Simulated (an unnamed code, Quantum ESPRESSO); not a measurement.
# Thickness dependence of 2H-CrTe2, part 4 of 9

Wanted: polarisability and band edges of 2H-CrTe2, layer by layer.

Quantum ESPRESSO 7.5; plane-wave DFT, PBE, GBRV ultrasoft pseudopotentials; geometry by the unnamed code with PAW datasets.

So far. Step 6 (Potential by pp.x, 1 layer): The slope in the vacuum is 0.100 eV/Å for an applied 0.10 V/Å, as it should be. Step 7 (Bands along a path, 1 layer: no field): Along this path the valence top lies at K and the conduction bottom at K.

## 9. Geometry from the unnamed code, 2 layers

Level of this step: plane-wave DFT, PBE-D3(BJ), unnamed-code PAW (unnamed code).

System of this step: 2H-CrTe2, 2 layers, AA' stacking. The cell holds 6 atoms: 4 Te and 2 Cr. Cell: a = 3.690 Å, b = 3.690 Å, c = 26.611 Å, α = 90.0°, β = 90.0°, γ = 120.0°. It derives from CrTe2. Vacuum lies along c.

Contents of input.yaml:

```yaml
crystal:
  lattice:
    - [3.69, 0.0, 0.0]
    - [-1.845, 3.19563374, 0.0]
    - [0.0, 0.0, 26.6107539962]
  atoms:
    - { symbol: Te, position: [0.3333333333, 0.6666666667, 0.3194197354] }
    - { symbol: Cr, position: [0.0, 0.0, 0.378707364] }
    - { symbol: Te, position: [0.3333333333, 0.6666666667, 0.4379949925] }
    - { symbol: Te, position: [0.0, 0.0, 0.5620050075] }
    - { symbol: Cr, position: [0.3333333333, 0.6666666667, 0.621292636] }
    - { symbol: Te, position: [0.0, 0.0, 0.6805802646] }
kpoints:
  mp_grid: { grid: [12, 12, 1] }
hamiltonian:
  xc: pbe
  dispersion: d3bj
scf:
  occupations: { method: fermi_dirac, width: 0.05 }
  convergence: { dr2_threshold: 1.0e-08 }
efield:
  axis: 3
  dipole_correction: true
  ramp_position: 0.97
  ramp_width: 0.04
relax:
  f_tol: 0.01
  cell: { fix: [c, alpha, beta] }
output:
  write_potential: true
  write_density: true
  volumetric_format: npy
```

Launch:

```bash
$ dft run input.yaml --threads 4 --pin off --max-ram 16384MiB --backend cpu --events-out ev --progress --plain --runs-dir out
```

Numbers of over 12 decimals in the logs are rounded to 6 here.

Log:

```text
[...]
Crystal: 6 atoms, lattice volume = 313.791 Å³
Basis set: ecut = 420 eV, 6113 PW (Γ), exchange–correlation on 50×50×360 points (8 copies of the dense FFT grid, shifted against one another)
Bands: 56, of which v1, the nominal top of the filled ones, is band 46 counted from 1 (45 counted from 0)
Symmetry: 6 space group operations
k-points: 19 of 144 (time reversal used)
[...]
SCF iter   1: F=—  HF=-34677.959290 eV  |F-HF|=—  |Δ(HF+E_count)|=         —  Δρ=3.83e-3  dr2=1.17e-1  ethr=1.77e-3  p=0.000 e·Å  D=9.72e-5 V/Å  ΔV_dip=-0.00 eV  dr2_dipole=4.18e-6  V_vac-E_F(+/−)=4.63/4.64 eV  ⟨swp⟩=11.2  Hψ=4766  notcnv=0  defer=1
[...]
SCF iter  10: F=-34677.956218 eV  HF=-34677.956218 eV  |F-HF|=3.44e-8  |Δ(HF+E_count)|=   2.30e-7  Δρ=9.22e-7  dr2=1.87e-9  ethr=1.09e-11  p=-0.000 e·Å  D=-1.01e-6 V/Å  ΔV_dip=0.00 eV  dr2_dipole=4.45e-11  V_vac-E_F(+/−)=4.78/4.78 eV  ⟨swp⟩=9.2  Hψ=5959  notcnv=0
SCF 1 converged in 10 iterations: F = -34677.956218 eV  dr2 = 1.87e-9
[...]
relax step   1: F+E_penalty+E_count = -34677.95621831 eV  Δ(F+E_penalty+E_count) = +0.000e0 eV  max|allowed force component| = 7.460e-1 eV/Å  Δτ_max = 0.0000 Å  P = -1.835 GPa  Ω = 313.791 Å³  fix = [c, alpha, beta]  reactions: c +1.735 GPa  (10 SCF iters, accepted)
Crystal: 6 atoms, lattice volume = 283.849 Å³
Basis set: ecut = 420 eV, 5495 PW (Γ), exchange–correlation on 50×50×360 points (8 copies of the dense FFT grid, shifted against one another)
[...]
SCF iter  14: F=-34678.464264 eV  HF=-34678.464264 eV  |F-HF|=7.98e-9  |Δ(HF+E_count)|=   4.05e-9  Δρ=1.27e-6  dr2=9.42e-9  ethr=1.09e-11  p=-0.000 e·Å  D=-3.59e-6 V/Å  ΔV_dip=0.00 eV  dr2_dipole=2.08e-10  V_vac-E_F(+/−)=4.32/4.32 eV  ⟨swp⟩=8.7  Hψ=5695  notcnv=0
WARN: dispersion: an atom stands within reach of a switch of its C6 between two reference coordination numbers of its element: through that C6 alone, e_disp changes by 0.025 eV or more while the distances to its neighbours run over a stretch of 0.05 Å that contains this geometry (sites counted from 0 in the run's list of atoms or, in a supercell that it derives, in that cell's: here a list of 6) — site 1 (Cr): coordination number 6.045 (about 5.82 to 6.26 with every neighbour 0.05 Å farther or nearer), switch near 6.223 between the references 1.827 (weight 1.00) and 10.619 (weight 0.00), e_disp changing by some 0.21 eV; [rest of the remark cut]
SCF 2 converged in 14 iterations: F = -34678.464264 eV  dr2 = 9.42e-9
[...]
relax step   2: F+E_penalty+E_count = -34678.46426362 eV  Δ(F+E_penalty+E_count) = -5.080e-1 eV  max|allowed force component| = 9.537e-1 eV/Å  Δτ_max = 0.1903 Å  P = -2.579 GPa  Ω = 283.849 Å³  energy of the carried Pulay correction = +3.013e-3 eV  fix = [c, alpha, beta]  reactions: c -2.624 GPa  (14 SCF iters, accepted)
Crystal: 6 atoms, lattice volume = 278.647 Å³
Basis set: ecut = 420 eV, 5435 PW (Γ), exchange–correlation on 50×50×360 points (8 copies of the dense FFT grid, shifted against one another)
[...]
SCF iter  11: F=-34678.605813 eV  HF=-34678.605813 eV  |F-HF|=1.40e-9  |Δ(HF+E_count)|=   1.11e-8  Δρ=1.56e-6  dr2=7.53e-9  ethr=1.09e-11  p=0.000 e·Å  D=3.45e-6 V/Å  ΔV_dip=-0.00 eV  dr2_dipole=1.17e-9  V_vac-E_F(+/−)=4.43/4.43 eV  ⟨swp⟩=8.5  Hψ=6961  notcnv=0
[...]
SCF 3 converged in 11 iterations: F = -34678.605813 eV  dr2 = 7.53e-9
relax step   3: F+E_penalty+E_count = -34678.60581324 eV  Δ(F+E_penalty+E_count) = -1.415e-1 eV  max|allowed force component| = 5.471e-1 eV/Å  Δτ_max = 0.1937 Å  P = -1.259 GPa  Ω = 278.647 Å³  energy of the carried Pulay correction = +3.568e-3 eV  fix = [c, alpha, beta]  reactions: c -1.776 GPa  (11 SCF iters, accepted)
[... from here on, the SCF cycles and remarks between the steps are left out ...]
relax step   4: F+E_penalty+E_count = -34678.49574576 eV  Δ(F+E_penalty+E_count) = +1.101e-1 eV  max|allowed force component| = 2.634e0 eV/Å  Δτ_max = 0.0918 Å  P = +16.749 GPa  Ω = 278.029 Å³  energy of the carried Pulay correction = +3.635e-3 eV  fix = [c, alpha, beta]  (11 SCF iters, rejected (line search))
relax step   5: F+E_penalty+E_count = -34678.62335895 eV  Δ(F+E_penalty+E_count) = -1.755e-2 eV  max|allowed force component| = 2.984e-1 eV/Å  Δτ_max = 0.0449 Å  P = -0.977 GPa  Ω = 280.844 Å³  energy of the carried Pulay correction = +3.333e-3 eV  fix = [c, alpha, beta]  reactions: c -0.905 GPa  (10 SCF iters, accepted)
relax step   6: F+E_penalty+E_count = -34678.48950704 eV  Δ(F+E_penalty+E_count) = +1.339e-1 eV  max|allowed force component| = 2.666e0 eV/Å  Δτ_max = 0.0515 Å  P = +17.087 GPa  Ω = 277.943 Å³  energy of the carried Pulay correction = +3.644e-3 eV  fix = [c, alpha, beta]  (10 SCF iters, rejected (line search))
relax step   7: F+E_penalty+E_count = -34678.62696761 eV  Δ(F+E_penalty+E_count) = -3.609e-3 eV  max|allowed force component| = 1.746e-1 eV/Å  Δτ_max = 0.0252 Å  P = -0.638 GPa  Ω = 281.267 Å³  energy of the carried Pulay correction = +3.288e-3 eV  fix = [c, alpha, beta]  reactions: c -0.468 GPa  (9 SCF iters, accepted)
relax step   8: F+E_penalty+E_count = -34678.59542022 eV  Δ(F+E_penalty+E_count) = +3.155e-2 eV  max|allowed force component| = 1.191e0 eV/Å  Δτ_max = 0.0388 Å  P = +7.550 GPa  Ω = 279.130 Å³  energy of the carried Pulay correction = +3.516e-3 eV  fix = [c, alpha, beta]  (10 SCF iters, rejected (line search))
relax step   9: F+E_penalty+E_count = -34678.62894886 eV  Δ(F+E_penalty+E_count) = -1.981e-3 eV  max|allowed force component| = 1.048e-1 eV/Å  Δτ_max = 0.0194 Å  P = -0.197 GPa  Ω = 281.331 Å³  energy of the carried Pulay correction = +3.281e-3 eV  fix = [c, alpha, beta]  reactions: c -0.060 GPa  (10 SCF iters, accepted)
relax step  10: F+E_penalty+E_count = -34678.62980763 eV  Δ(F+E_penalty+E_count) = -8.588e-4 eV  max|allowed force component| = 9.800e-2 eV/Å  Δτ_max = 0.0155 Å  P = +0.234 GPa  Ω = 281.014 Å³  energy of the carried Pulay correction = +3.314e-3 eV  fix = [c, alpha, beta]  reactions: c +0.211 GPa  (9 SCF iters, accepted)
relax step  11: F+E_penalty+E_count = -34678.62989728 eV  Δ(F+E_penalty+E_count) = -8.965e-5 eV  max|allowed force component| = 8.171e-2 eV/Å  Δτ_max = 0.0020 Å  P = +0.193 GPa  Ω = 280.931 Å³  energy of the carried Pulay correction = +3.323e-3 eV  fix = [c, alpha, beta]  reactions: c +0.156 GPa  (7 SCF iters, accepted)
relax step  12: F+E_penalty+E_count = -34678.63034844 eV  Δ(F+E_penalty+E_count) = -4.512e-4 eV  max|allowed force component| = 3.740e-2 eV/Å  Δτ_max = 0.0049 Å  P = +0.063 GPa  Ω = 280.902 Å³  energy of the carried Pulay correction = +3.326e-3 eV  fix = [c, alpha, beta]  reactions: c +0.042 GPa  (9 SCF iters, accepted)
relax step  13: F+E_penalty+E_count = -34678.63045521 eV  Δ(F+E_penalty+E_count) = -1.068e-4 eV  max|allowed force component| = 1.738e-3 eV/Å  Δτ_max = 0.0031 Å  P = -0.006 GPa  Ω = 280.882 Å³  energy of the carried Pulay correction = +3.329e-3 eV  fix = [c, alpha, beta]  reactions: c -0.018 GPa  (7 SCF iters, accepted)
Basis set: ecut = 420 eV, 5459 PW (Γ), exchange–correlation on 48×48×360 points (8 copies of the dense FFT grid, shifted against one another)
[...]
SCF iter   6: F=-34678.627360 eV  HF=-34678.627360 eV  |F-HF|=3.09e-8  |Δ(HF+E_count)|=   8.48e-9  Δρ=1.75e-6  dr2=3.13e-9  ethr=1.09e-11  p=0.000 e·Å  D=1.10e-6 V/Å  ΔV_dip=-0.00 eV  dr2_dipole=5.96e-14  V_vac-E_F(+/−)=4.47/4.47 eV  ⟨swp⟩=10.7  Hψ=7411  notcnv=0
[...]
SCF 14 converged in 6 iterations: F = -34678.627360 eV  dr2 = 3.13e-9
relax step  14: F+E_penalty+E_count = -34678.62735982 eV  Δ(F+E_penalty+E_count) = +3.095e-3 eV  max|allowed force component| = 1.407e-3 eV/Å  Δτ_max = 0.0000 Å  P = -0.005 GPa  Ω = 280.882 Å³  fix = [c, alpha, beta]  reactions: c -0.016 GPa  stress off target by 1.35e-4 GPa on what of the cell is left free  SCF on the basis re-selected at this cell (its energy is not comparable with the rows above)  (6 SCF iters)
[...]
WARN: The input density's exchange-correlation potential varies sharply where the density is thin. Do not read a vacuum level from v_tot or v_xc, or from such a field of the output density. On a cell that repeats whose density bears no net charge and no dipole along the vacuum's axis use v_es (v_loc + v_h of the components); under efield.dipole_correction with no amplitude use v_es + v_field, which holds any external [...]
SCF converged after 6 iterations
Free energy (F): -34678.627360 eV
[...]
Internal energy: -34678.625217 eV  (E = F + TS)
E sigma→0 (E₀):  -34678.626288 eV
Entropy (-TS):   -0.002143 eV (-0.357 meV/atom)
Fermi energy:    3.884675 eV
Dipole field:    D = 0.000001 V/Å  (p = 0.000002 e·Å, saw-weighted, corrected)
Work function:   Φ+ = 4.4737 eV   Φ− = 4.4737 eV
[...]
--- Forces (eV/Å), atoms counted from 1 ---
  atom   1  Te     0.00000000    -0.00000000     0.00038977
  atom   2  Cr     0.00000000     0.00000000     0.00140668
  atom   3  Te     0.00000000    -0.00000000    -0.00128646
  atom   4  Te     0.00000000     0.00000000     0.00129078
  atom   5  Cr    -0.00000000    -0.00000000    -0.00139794
  atom   6  Te     0.00000000     0.00000000    -0.00040294
  max |Σ_I F_I| component: 9.84e-8 eV/Å
--- Stress (GPa, compression-positive) ---
        0.000135       0.000000       0.000000
        0.000000       0.000135       0.000000
        0.000000       0.000000      -0.016050
  P = ⅓ Tr σ = -0.0053 GPa (-0.053 kbar)
--- Band table (eV; the first three rows and the last of 19) ---
  k-point 0: bands = [... 42 lower, 2.8990, 2.8990, 3.2029, 3.7678, 6.4027, 6.4027, 6.5835, 6.5835, ... 6 higher]
  k-point 1: bands = [... 42 lower, 2.8455, 2.9600, 3.2058, 3.7155, 5.9188, 6.0290, 6.0426, 6.1371, ... 6 higher]
  k-point 2: bands = [... 42 lower, 2.5821, 2.9274, 3.1680, 3.4393, 5.1085, 5.1789, 5.3156, 5.4100, ... 6 higher]
  k-point 18: bands = [... 42 lower, 2.2525, 2.2525, 3.4732, 3.5599, 4.0546, 4.0547, 4.5742, 4.9362, ... 6 higher]
--- Relaxed structure (13 steps of the walk, 10 accepted, 1 SCFs on fresh bases) ---
[...]
cell:  # Å, volume = 280.8816 Å³
    - [3.491144, 0.0, 0]
    - [-1.745572, 3.023419, 0]
    - [0, 0, 26.6107539962]
  atoms:
    - { symbol: Te, position: [0.333333, 0.666667, 0.310707] }
    - { symbol: Cr, position: [0, -2.7755575615628914e-17, 0.375018] }
    - { symbol: Te, position: [0.333333, 0.666667, 0.439304] }
    - { symbol: Te, position: [0, -2.7755575615628914e-17, 0.560696] }
    - { symbol: Cr, position: [0.333333, 0.666667, 0.624982] }
    - { symbol: Te, position: [0, -2.7755575615628914e-17, 0.689293] }
```

The job ended after 2.2 min (4 threads of Arm Neoverse V1, shared host; peak memory 0.83 GiB).

Relaxation path:

| step | energy less that of the first step (eV) | largest force component (eV/Å) | pressure (GPa) | volume (Å³) |
| --- | --- | --- | --- | --- |
| 1 | 0.0000 | 0.7460 | -1.83 | 313.79 |
| 2 | -0.5080 | 0.9537 | -2.58 | 283.85 |
| 3 | -0.6496 | 0.5471 | -1.26 | 278.65 |
| 4 | -0.5395 | 2.6337 | 16.75 | 278.03 |
| 5 | -0.6671 | 0.2984 | -0.98 | 280.84 |
| 6 | -0.5333 | 2.6659 | 17.09 | 277.94 |
| 7 | -0.6707 | 0.1746 | -0.64 | 281.27 |
| 8 | -0.6392 | 1.1910 | 7.55 | 279.13 |
| 9 | -0.6727 | 0.1048 | -0.20 | 281.33 |
| 10 | -0.6736 | 0.0980 | 0.23 | 281.01 |
| 11 | -0.6737 | 0.0817 | 0.19 | 280.93 |
| 12 | -0.6741 | 0.0374 | 0.06 | 280.90 |
| 13 | -0.6742 | 0.0017 | -0.01 | 280.88 |
| 14* | -0.6711 | 0.0014 | -0.01 | 280.88 |

Relaxation steps marked * repeat the geometry before them on a plane-wave basis chosen anew for their cell, so energy and pressure can jump there. Relaxation steps 4, 6, 8 were tried and not accepted.

Forces are held to the 6 operations that the run works with; a distortion that breaks them can't arise in this run.

| cell as run | before | after | change |
| --- | --- | --- | --- |
| a (Å) | 3.690 | 3.491 | -5.4 % |
| b (Å) | 3.690 | 3.491 | -5.4 % |

The atoms that moved most (Å, along periodic axes as changes of fractional coordinates times the final cell, across vacuum about the mean position):

| atom | dx | dy | dz | length |
| --- | --- | --- | --- | --- |
| Te6 | 0.000 | 0.000 | 0.232 | 0.232 |
| Te1 | 0.000 | 0.000 | -0.232 | 0.232 |
| Cr2 | 0.000 | 0.000 | -0.098 | 0.098 |
| Cr5 | 0.000 | 0.000 | 0.098 | 0.098 |
| Te4 | 0.000 | 0.000 | -0.035 | 0.035 |
| Te3 | 0.000 | 0.000 | 0.035 | 0.035 |

Final coordinates:

```cif
data_structure
_symmetry_space_group_name_H-M 'P 1'
_symmetry_Int_Tables_number 1
_cell_length_a 3.4911
_cell_length_b 3.4911
_cell_length_c 26.6108
_cell_angle_alpha 90.000
_cell_angle_beta 90.000
_cell_angle_gamma 120.000
_cell_volume 280.88
loop_
_atom_site_label
_atom_site_type_symbol
_atom_site_fract_x
_atom_site_fract_y
_atom_site_fract_z
_atom_site_occupancy
Te1 Te 0.33333 0.66667 0.31071 1
Cr2 Cr 0.00000 0.00000 0.37502 1
Te3 Te 0.33333 0.66667 0.43930 1
Te4 Te 0.00000 0.00000 0.56070 1
Cr5 Cr 0.33333 0.66667 0.62498 1
Te6 Te 0.00000 0.00000 0.68929 1
```

Read from the output:

| Quantity | Value |
| --- | --- |
| free energy | -34678.6274 eV |
| energy at zero smearing | -34678.6263 eV |
| smearing term TS | 0.002143 eV |
| Fermi energy | 3.885 eV |
| gap by band count | 0.2868 eV |
| dipole along the normal | 2.13e-6 e·Å |
| vacuum level at the upper face over a Fermi level inside the gap | 4.474 eV |
| vacuum level at the lower face over a Fermi level inside the gap | 4.474 eV |

## 10. SCF with pw.x, 2 layers: no field

Level of this step: plane-wave DFT, PBE, GBRV ultrasoft pseudopotentials (Quantum ESPRESSO 7.5).

Contents of n2.f0.in:

```
&control
  prefix = 'n2.f0'
  outdir = './out'
  pseudo_dir = './pseudo'
  calculation = 'scf'
  tprnfor = .true.
  tefield = .true.
  dipfield = .true.
/
&system
  ibrav = 0
  nat = 6
  ntyp = 2
  ecutwfc = 40
  ecutrho = 200
  occupations = 'smearing'
  smearing = 'fd'
  degauss = 0.004
  edir = 3
  emaxpos = 0.97
  eopreg = 0.04
  eamp = 0.0
  nbnd = 30
/
&electrons
  conv_thr = 1e-09
  mixing_beta = 0.4
  electron_maxstep = 120
  mixing_mode = 'plain'
/
ATOMIC_SPECIES
  Te  127.6000  te_pbe_v1.uspp.F.UPF
  Cr  51.9961  cr_pbe_v1.5.uspp.F.UPF
CELL_PARAMETERS angstrom
  3.49114354740235 0.00000000000000 0.00000000000000
  -1.74557177370117 3.02341900030856 -0.00000000000000
  0.00000000000000 0.00000000000000 26.61075399620000
ATOMIC_POSITIONS crystal
  Te  0.333333333333 0.666666666667 0.310707370263
  Cr  -0.000000000000 -0.000000000000 0.375017988046
  Te  0.333333333333 0.666666666667 0.439304119422
  Te  -0.000000000000 -0.000000000000 0.560695878710
  Cr  0.333333333333 0.666666666667 0.624981997737
  Te  -0.000000000000 -0.000000000000 0.689292645821
K_POINTS automatic
  12 12 1 0 0 0
```

Launch:

```bash
$ OMP_NUM_THREADS=1 mpirun -n 4 pw.x -nk 4 -in n2.f0.in > n2.f0.out
```

Log:

```text
[banner, memory and clock lines left out]
Program PWSCF v.7.5 starts
[...]
number of electrons       =        52.00
     number of Kohn-Sham states=           30
     kinetic-energy cutoff     =      40.0000  Ry
     charge density cutoff     =     200.0000  Ry
[...]
number of k points=    74  Fermi-Dirac smearing, width (Ry)=  0.0040
[...]
Dense  grid:    90485 G-vectors     FFT dimensions: (  30,  30, 240)
[...]
negative rho (up, down):  5.957E-03 0.000E+00
[...]
Starting wfcs are   36 randomized atomic wfcs
[...]
negative rho (up, down):  6.389E-03 0.000E+00
[...]
estimated scf accuracy    <       1.03684633 Ry
[...]
negative rho (up, down):  5.830E-03 0.000E+00
[...]
estimated scf accuracy    <       1.96423563 Ry
[...]
negative rho (up, down):  5.921E-03 0.000E+00
[...]
estimated scf accuracy    <       1.81566065 Ry
[...]
negative rho (up, down):  5.953E-03 0.000E+00
[...]
estimated scf accuracy    <       0.31829265 Ry
[...]
negative rho (up, down):  5.846E-03 0.000E+00
[...]
estimated scf accuracy    <       0.56441318 Ry
[...]
negative rho (up, down):  5.752E-03 0.000E+00
[...]
estimated scf accuracy    <       0.56549280 Ry
[...]
negative rho (up, down):  5.670E-03 0.000E+00
[...]
estimated scf accuracy    <       0.29676882 Ry
[...]
negative rho (up, down):  5.679E-03 0.000E+00
[...]
estimated scf accuracy    <       0.10376499 Ry
[...]
negative rho (up, down):  5.591E-03 0.000E+00
[...]
estimated scf accuracy    <       0.07904772 Ry
[...]
negative rho (up, down):  5.568E-03 0.000E+00
[...]
estimated scf accuracy    <       0.01207697 Ry
[...]
negative rho (up, down):  5.540E-03 0.000E+00
[...]
estimated scf accuracy    <       0.00504469 Ry
[...]
negative rho (up, down):  5.533E-03 0.000E+00
[...]
estimated scf accuracy    <       0.00295598 Ry
[...]
negative rho (up, down):  5.531E-03 0.000E+00
[...]
estimated scf accuracy    <       0.00023818 Ry
[...]
negative rho (up, down):  5.524E-03 0.000E+00
[...]
estimated scf accuracy    <       0.00043440 Ry
[...]
negative rho (up, down):  5.525E-03 0.000E+00
[...]
estimated scf accuracy    <       0.00001572 Ry
[...]
negative rho (up, down):  5.523E-03 0.000E+00
[...]
estimated scf accuracy    <       0.00000916 Ry
[...]
negative rho (up, down):  5.523E-03 0.000E+00
[...]
estimated scf accuracy    <       0.00000011 Ry
[...]
negative rho (up, down):  5.523E-03 0.000E+00
[...]
estimated scf accuracy    <       0.00000262 Ry
[...]
negative rho (up, down):  5.523E-03 0.000E+00
[...]
estimated scf accuracy    <       0.00000037 Ry
[...]
negative rho (up, down):  5.523E-03 0.000E+00
[...]
estimated scf accuracy    <       0.00000006 Ry
[...]
negative rho (up, down):  5.523E-03 0.000E+00
[...]
estimated scf accuracy    <       0.00000012 Ry
[...]
negative rho (up, down):  5.523E-03 0.000E+00
[...]
Total length         48.2756 bohr
[...]
estimated scf accuracy    <       0.00000004 Ry
[...]
negative rho (up, down):  5.523E-03 0.000E+00
[...]
Computed dipole along edir(3) :
        Dipole               -0.0000 Ry au,         -0.0001 Debye
        Dipole field         -0.0000 Ry au,
        Potential amp.        0.0000 Ry
        Total length         48.2756 bohr
[...]
the Fermi energy is     2.5904 ev
!    total energy              =    -457.00344688 Ry
     estimated scf accuracy    <          5.5E-10 Ry
     smearing contrib. (-TS)   =      -0.00025416 Ry
     internal energy E=F+TS    =    -457.00319272 Ry
[...]
one-electron contribution =   -2465.10425572 Ry
     hartree contribution      =    1239.28001829 Ry
     xc contribution           =    -102.78105943 Ry
     ewald contribution        =     871.60210414 Ry
     electric field correction =       0.00000000 Ry
     convergence has been achieved in  23 iterations
     negative rho (up, down):  5.523E-03 0.000E+00
[...]
Total force =     0.008646     Total SCF correction =     0.000051
[...]
```

Read from the output:

| Quantity | Value |
| --- | --- |
| free energy | -6217.8487 eV |
| energy at zero smearing | -6217.8469 eV |
| Fermi energy | 2.590 eV |
| dipole along the normal | -2.08e-5 e·Å |
| valence top, on the run's zero | 2.490 eV |
| conduction bottom, on the run's zero | 2.759 eV |
| gap by band count | 0.2689 eV |

## 11. Electrostatic potential, 2 layers

Contents of n2.f0.pot.in:

```
&inputpp
  prefix = 'n2.f0'
  outdir = './out'
  filplot = 'n2.f0.pot.dat'
  plot_num = 11
/
```

Launch:

```bash
$ OMP_NUM_THREADS=1 mpirun -n 4 pp.x -in n2.f0.pot.in > n2.f0.pot.out
```

Numbers from this step:

```
slope of the potential above                                          : 1.36e-4 eV/Å
upper vacuum line continued to the top atoms, over the valence top    : 4.565 eV
slope of the potential below                                          : -9.17e-5 eV/Å
lower vacuum line continued to the bottom atoms, over the valence top : 4.565 eV
vacuum level at the upper face over the valence top of the mesh       : 4.566 eV
vacuum level at the lower face over the valence top of the mesh       : 4.565 eV
```

(Part 4 of 9 ends here.)

[Logs are printed without paths, hosts, clocks, repeated set-up lines and the standing remarks that a program may print on its own settings, such as how far it seeks lower states.]

[Hosts, paths, dates, database ids (printed as entryN), source tags and the programs' standing remarks are cut or masked in the printed files.]

[Maps of the electrostatic potential energy from the unnamed code leave out the sawtooth potential of an applied field or a dipole correction, so their vacuum need not be flat; planar profiles and work functions include it.]
